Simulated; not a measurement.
## Lattice dynamics of (CdS)3(CdSe)1 [0001] superlattice, started as wurtzite

Task: relax (CdS)3(CdSe)1 [0001] superlattice, started as wurtzite, then find its harmonic phonons.

Program: an electronic-structure code. Level of theory: DFT PBEsol, scalar-relativistic, plane waves, PAW. Results are calculated unless marked as measured.

This is a report of a sequence of runs, with most program output left out.

The structure was built from a prototype and need not be the compound's stable phase.

### Step 1. The structure

The structure is trigonal, space group P3m1 (No. 156). Conventional cell: a = 4.180 Å, b = 4.180 Å, c = 13.585 Å, α = 90.00°, β = 90.00°, γ = 120.00°. Nearest to Cd lie 1 S at 2.55 Å and 3 Se at 2.56 Å. Cd has 4 S at 2.55 to 2.56 Å nearest. Nearest to Cd lie 1 Se at 2.55 Å and 3 S at 2.56 Å. S has 4 Cd at 2.55 to 2.56 Å nearest. Nearest to S lie 4 Cd at 2.55 to 2.56 Å. Farther neighbours and most contacts between anions are not listed.

### Step 2. Coarse relaxation

The start is far from rest, so a relaxation with loose tolerances brings it close first.

Contents of input.yaml:

```yaml
crystal:
  lattice:
    - [4.18, 0.0, 0.0]
    - [-2.09, 3.61999, 0.0]
    - [0.0, 0.0, 13.585]
  atoms:
    - { symbol: Cd, position: [0.333333, 0.666667, 0.0] }
    - { symbol: Cd, position: [0.666667, 0.333333, 0.25] }
    - { symbol: Cd, position: [0.333333, 0.666667, 0.5] }
    - { symbol: Cd, position: [0.666667, 0.333333, 0.75] }
    - { symbol: S, position: [0.333333, 0.666667, 0.1875] }
    - { symbol: S, position: [0.666667, 0.333333, 0.4375] }
    - { symbol: S, position: [0.333333, 0.666667, 0.6875] }
    - { symbol: Se, position: [0.666667, 0.333333, 0.9375] }
kpoints:
  mp_grid: { grid: [6, 6, 2] }
hamiltonian:
  xc: pbesol
scf:
  occupations: { method: gaussian, width: 0.1 }
output:
  forces: true
  stress: true
  eigenvalues: true
relax:
  adjacent_minimum: "off"
  f_tol: 0.05
  max_steps: 80
  cell: { stress_tol: 0.5 }
```

Run with:

```sh
$ dft run input.yaml --threads 8 --pin off --max-ram 14336MiB --backend cpu --events-out ev --progress --plain --runs-dir out
```

Wall time 15 s (8 threads of Arm Neoverse V1, shared host); peak memory 0.91 GiB; 93 s of CPU time.

Step by step:

```csv
step,energy less that of the first step (eV),largest force component (eV/Å),pressure (GPa),volume (Å³)
1,0.0000,0.6619,-0.20,205.56
2,-0.0673,0.1430,-0.15,204.71
3,-0.0731,0.0218,-0.04,204.37
4*,-0.0729,0.0218,-0.04,204.37
```

Relaxation steps marked * repeat the geometry before them on a plane-wave basis chosen anew for their cell, so energy and pressure can jump there.

Forces are held to the 6 operations that the run works with; a distortion that breaks them can't arise in this run.

| conventional cell, symmetrised | before | after | change |
| --- | --- | --- | --- |
| a (Å) | 4.180 | 4.169 | -0.3 % |
| b (Å) | 4.180 | 4.169 | -0.3 % |
| c (Å) | 13.585 | 13.577 | -0.1 % |
| volume (Å³/atom) | 25.70 | 25.55 | -0.6 % |

The atoms that moved most (Å, as changes of fractional coordinates times the final cell):

```csv
atom,dx,dy,dz,length
Cd4,0.000,0.000,-0.115,0.115
Cd1,0.000,0.000,0.111,0.111
S5,0.000,0.000,0.085,0.085
S7,0.000,0.000,-0.061,0.061
Cd3,0.000,0.000,-0.041,0.041
Cd2,0.000,0.000,0.032,0.032
Se8,0.000,0.000,-0.023,0.023
S6,0.000,0.000,0.012,0.012
```

Numbers from this step:

* pressure: -0.03863 GPa
* volume per atom: 25.55 Å³
* gap on the k-mesh: 0.7332 eV
* direct gap on mesh: 0.7332 eV

In this step the volume went from 25.70 to 25.55 Å³/atom.

### Step 3. Bringing the structure to rest

The cell and atoms are relaxed, since residual forces and stress would shift the frequencies.

Contents of input.yaml:

```yaml
crystal:
  lattice:
    - [4.1690015481, 0.0, 0.0]
    - [-2.0845007741, 3.6104612491, 0.0]
    - [0.0, 0.0, 13.5774180213]
  atoms:
    - { symbol: Cd, position: [0.3333333333, 0.6666666667, 0.0081483071] }
    - { symbol: Cd, position: [0.6666666667, 0.3333333333, 0.2523248944] }
    - { symbol: Cd, position: [0.3333333333, 0.6666666667, 0.496950187] }
    - { symbol: Cd, position: [0.6666666667, 0.3333333333, 0.7415600207] }
    - { symbol: S, position: [0.3333333333, 0.6666666667, 0.1937828662] }
    - { symbol: S, position: [0.6666666667, 0.3333333333, 0.4383948969] }
    - { symbol: S, position: [0.3333333333, 0.6666666667, 0.6830202435] }
    - { symbol: Se, position: [0.6666666667, 0.3333333333, 0.9358185841] }
kpoints:
  mp_grid: { grid: [6, 6, 2] }
hamiltonian:
  xc: pbesol
scf:
  occupations: { method: gaussian, width: 0.02 }
output:
  forces: true
  stress: true
  eigenvalues: true
relax:
  adjacent_minimum: "off"
  f_tol: 0.005
  max_steps: 80
  cell: { stress_tol: 0.05 }
```

Elapsed: 14 s, on 8 threads; peak memory 0.92 GiB.

Little changed from the start: no atom moved by 0.005 Å and no cell edge by 0.1 %.

Numbers from this step:

```yaml
pressure: 0.001603 GPa
gap_on_the_k_mesh: 0.7323 eV
volume_per_atom: 25.53 Å³
direct_gap_on_mesh: 0.7323 eV
```

In this step the volume went from 25.55 to 25.53 Å³/atom.

### Step 4. Relaxing to small forces for the phonons

Phonons need a cell at rest on their own settings, so the relaxation is repeated with tight tolerances on forces and stress, using the mesh and the filling of the phonon run that follows.

Contents of input.yaml:

```yaml
crystal:
  lattice:
    - [4.1669385737, 0.0, 0.0]
    - [-2.0834692869, 3.6086746608, 0.0]
    - [0.0, 0.0, 13.5808578954]
  atoms:
    - { symbol: Cd, position: [0.3333333333, 0.6666666667, 0.0081480714] }
    - { symbol: Cd, position: [0.6666666667, 0.3333333333, 0.2522413191] }
    - { symbol: Cd, position: [0.3333333333, 0.6666666667, 0.4969598786] }
    - { symbol: Cd, position: [0.6666666667, 0.3333333333, 0.7416293789] }
    - { symbol: S, position: [0.3333333333, 0.6666666667, 0.1937190497] }
    - { symbol: S, position: [0.6666666667, 0.3333333333, 0.4384358857] }
    - { symbol: S, position: [0.3333333333, 0.6666666667, 0.6831720244] }
    - { symbol: Se, position: [0.6666666667, 0.3333333333, 0.9356943921] }
kpoints:
  mp_grid: { grid: [6, 6, 2] }
hamiltonian:
  xc: pbesol
scf:
  occupations: { method: fixed }
output:
  forces: true
  stress: true
  eigenvalues: true
relax:
  adjacent_minimum: "off"
  f_tol: 0.001
  max_steps: 60
  cell: { stress_tol: 0.01 }
```

Run time: 12 s. Hardware: 8 threads; peak memory 0.92 GiB.

Little changed from the start: no atom moved by 0.005 Å and no cell edge by 0.1 %.

Numbers from this step:

- pressure: -3.43e-4 GPa
- gap on the k-mesh: 0.7320 eV
- direct gap on mesh: 0.7320 eV

The largest force component left is 0.80 meV/Å and the pressure is 0.000 GPa, within the tolerances set. The cell now holds 25.53 Å³/atom.

### Step 5. Linear response at the zone centre

The zone centre is the only wavevector solved here; it holds the modes that light can see, as far as symmetry allows. The response to a homogeneous field gives the Born charges and the dielectric tensor, and its change with displacement the Raman tensors.

Contents of input.yaml:

```yaml
crystal:
  lattice:
    - [4.166991296, 0.0, 0.0]
    - [-2.083495648, 3.6087203197, 0.0]
    - [0.0, 0.0, 13.5809899726]
  atoms:
    - { symbol: Cd, position: [0.3333333333, 0.6666666667, 0.0081475595] }
    - { symbol: Cd, position: [0.6666666667, 0.3333333333, 0.2522380308] }
    - { symbol: Cd, position: [0.3333333333, 0.6666666667, 0.4969527637] }
    - { symbol: Cd, position: [0.6666666667, 0.3333333333, 0.7416108483] }
    - { symbol: S, position: [0.3333333333, 0.6666666667, 0.1937277418] }
    - { symbol: S, position: [0.6666666667, 0.3333333333, 0.4384427867] }
    - { symbol: S, position: [0.3333333333, 0.6666666667, 0.6831737187] }
    - { symbol: Se, position: [0.6666666667, 0.3333333333, 0.9357065504] }
kpoints:
  mp_grid: { grid: [6, 6, 2] }
hamiltonian:
  xc: pbesol
scf:
  occupations: { method: fixed }
output:
  eigenvalues: true
phonons:
  method: dfpt
  dielectric: true
  rigid_motions: translations
  raman: true
```

It took 11 min on 8 threads; peak memory 9.2 GiB.

The run ended with an error after its SCF cycle had converged; no result of it is taken.

The program's message: “memory limit exceeded: the `dfpt response` phase needs 16.86 GiB against the run's memory maximum of 14.00 GiB; largest carriers: field second order 6.65 GiB, field directions in a basis 4.21 GiB, scf …”

### Step 6. Zone-centre response

The zone centre is the only wavevector solved here; it holds the modes that light can see, as far as symmetry allows. The response to a homogeneous field gives the Born charges and the dielectric tensor.

Edit input.yaml of step 5 so:

```diff
@@ -26,2 +26 @@
   rigid_motions: translations
-  raman: true
```

Wall time 11 min (8 threads); peak memory 9.1 GiB.

Numbers from this step:

```
sum-rule residual before enforcement                    : 5.92e-5 eV/Å²
miss of the charge sum rule                             : 0.03472 e
estimated error of the dielectric tensor                : 0.03510
estimated error of the Born charges                     : 0.03646 e
point group                                             : 3m
highest optical mode at the zone centre (no LO-TO term) : 291.2 cm⁻¹
lowest optical zone-centre mode                         : 29.83 cm⁻¹
mean high-frequency dielectric constant                 : 6.672
largest Born charge (third of the trace)                : -2.198 e
mean static dielectric constant                         : 10.04
top of the zone-centre spectrum with the field          : 291.4 cm⁻¹
```

Before it was imposed, the acoustic sum rule was missed by 5.9e-5 eV/Å² and the charge sum rule by 0.035 e. The charge miss is large and points to the mesh or the basis. The lowest optical mode is real, 29.8 cm⁻¹.

The log warns of the k mesh: “the force constants stand on the 6×6×2 k-mesh, whose period is 8.72 times the interband length at k = (0.0000, 0.0000, 0.0000), direct gap 0.732 eV, under 14: take them and everything formed from them as unconverged”.

### Step 7. Isotope substitution, element Cd, natural mass 112.414 amu

An isotope changes the mass and not the force constants, so no new electronic calculation is needed; the shifts show which modes move this element.

The same force constants with the mass of Cd changed from 112.414 to 115.905 u (phonopy, no LO-TO term). Both lists are sorted by frequency; levels can cross, so a row need not hold one and the same mode. Modes under 3 cm⁻¹ are left out. Isotope shifts, by row:

```
    q  rank  natural mass (cm⁻¹)  changed mass (cm⁻¹)
0 0 0     4                29.83                29.51
0 0 0     5                29.83                29.51
0 0 0     6                34.09                33.67
0 0 0     7                34.09                33.67
0 0 0     8                40.59                40.08
0 0 0     9                40.59                40.08
0 0 0    10                91.31                90.23
0 0 0    11                96.24                94.96
0 0 0    12                130.6                128.7
0 0 0    13                179.2                178.2
0 0 0    14                179.2                178.2
0 0 0    15                185.5                184.6
0 0 0    16                232.2                231.4
0 0 0    17                232.2                231.4
0 0 0    18                236.7                236.1
0 0 0    19                236.7                236.1
0 0 0    20                241.6                  241
0 0 0    21                241.6                  241
0 0 0    22                  247                246.4
0 0 0    23                288.3                287.7
0 0 0    24                291.2                290.9
```

A mode of this element alone would shift by -1.52 %. The highest zone-centre frequency without the field goes from 291.2 to 290.9 cm⁻¹ (-0.1 %). The product of the frequency ratios over all optical modes at Γ is 0.860; the product rule, (m/m′)^(3k/2) (M′/M)^(3/2) with k = 4 such atoms and M the mass of the cell, gives 0.860.

### Step 8. Another isotope, element S, natural mass 32.06 amu

The same for S, from 32.06 to 33.97 u.

A mode of this element alone would shift by -2.85 %. The highest zone-centre frequency without the field goes from 291.2 to 283.5 cm⁻¹ (-2.6 %). The product of the frequency ratios over all optical modes at Γ is 0.782; the product rule, (m/m′)^(3k/2) (M′/M)^(3/2) with k = 3 such atoms and M the mass of the cell, gives 0.782.

### Step 9. Isotope substitution, element Se, natural mass 78.971 amu

The same for Se, from 78.97 to 81.92 u.

The same force constants with the mass of Se changed from 78.971 to 81.917 u (phonopy, no LO-TO term). Both lists are sorted by frequency; levels can cross, so a row need not hold one and the same mode. Modes under 3 cm⁻¹ are left out. Isotope shifts, by row:

| q | rank | natural mass (cm⁻¹) | changed mass (cm⁻¹) |
| --- | --- | --- | --- |
| 0 0 0 | 4 | 29.83 | 29.71 |
| 0 0 0 | 5 | 29.83 | 29.71 |
| 0 0 0 | 6 | 34.09 | 34.08 |
| 0 0 0 | 7 | 34.09 | 34.08 |
| 0 0 0 | 8 | 40.59 | 40.58 |
| 0 0 0 | 9 | 40.59 | 40.58 |
| 0 0 0 | 10 | 91.31 | 91.04 |
| 0 0 0 | 11 | 96.24 | 96.24 |
| 0 0 0 | 12 | 130.6 | 130.6 |
| 0 0 0 | 13 | 179.2 | 177.2 |
| 0 0 0 | 14 | 179.2 | 177.2 |
| 0 0 0 | 15 | 185.5 | 183.4 |
| 0 0 0 | 16 | 232.2 | 232.2 |
| 0 0 0 | 17 | 232.2 | 232.2 |
| 0 0 0 | 18 | 236.7 | 236.7 |
| 0 0 0 | 19 | 236.7 | 236.7 |
| 0 0 0 | 20 | 241.6 | 241.6 |
| 0 0 0 | 21 | 241.6 | 241.6 |
| 0 0 0 | 22 | 247 | 246.7 |
| 0 0 0 | 23 | 288.3 | 288.3 |
| 0 0 0 | 24 | 291.2 | 291.2 |

A mode of this element alone would shift by -1.81 %. The highest zone-centre frequency without the field goes from 291.2 to 291.2 cm⁻¹ (+0.0 %). The product of the frequency ratios over all optical modes at Γ is 0.954; the product rule, (m/m′)^(3k/2) (M′/M)^(3/2) with k = 1 such atoms and M the mass of the cell, gives 0.953.

### Step 10. What came out

- space group after relaxation (within 0.01 Å): P3m1
- volume per atom: 25.5 Å³
- gap on the k-mesh: 0.732 eV
- highest optical mode at the zone centre (no LO-TO term): 291 cm⁻¹
- top of the zone-centre spectrum with the field: 291 cm⁻¹
- lowest optical zone-centre mode: 29.8 cm⁻¹
- mean high-frequency dielectric constant: 6.67
- mean static dielectric constant: 10.0
- largest Born charge (third of the trace): -2.20 e
- imaginary modes at Γ (the only wavevector solved): none

The structure is stable against zone-centre distortions, since no mode there is imaginary; other wavevectors were not solved, so zone-boundary instabilities are untested. Without the field, the optical modes at Γ span 30 to 291 cm⁻¹. No dispersion was computed. The macroscopic field leaves the top of the zone-centre spectrum where it is. Lattice motion raises the mean dielectric constant from 6.672 to 10.04. The strongest infrared line is at 232 cm⁻¹. With the field response the log warns that the k mesh is coarse for the force constants too, so the frequencies may not be converged. The starting cell was built on a prototype and not taken from a measurement, so the phase need not exist. These are harmonic frequencies at zero temperature: anharmonic shifts, linewidths and thermal expansion are left out.

[Logs are printed without paths, hosts, clocks, repeated set-up lines and the standing remarks that a program may print on its own settings, such as how far it seeks lower states.]

[Hosts, paths, dates, database ids (printed as entryN), source tags and the programs' standing remarks are cut or masked in the printed files.]
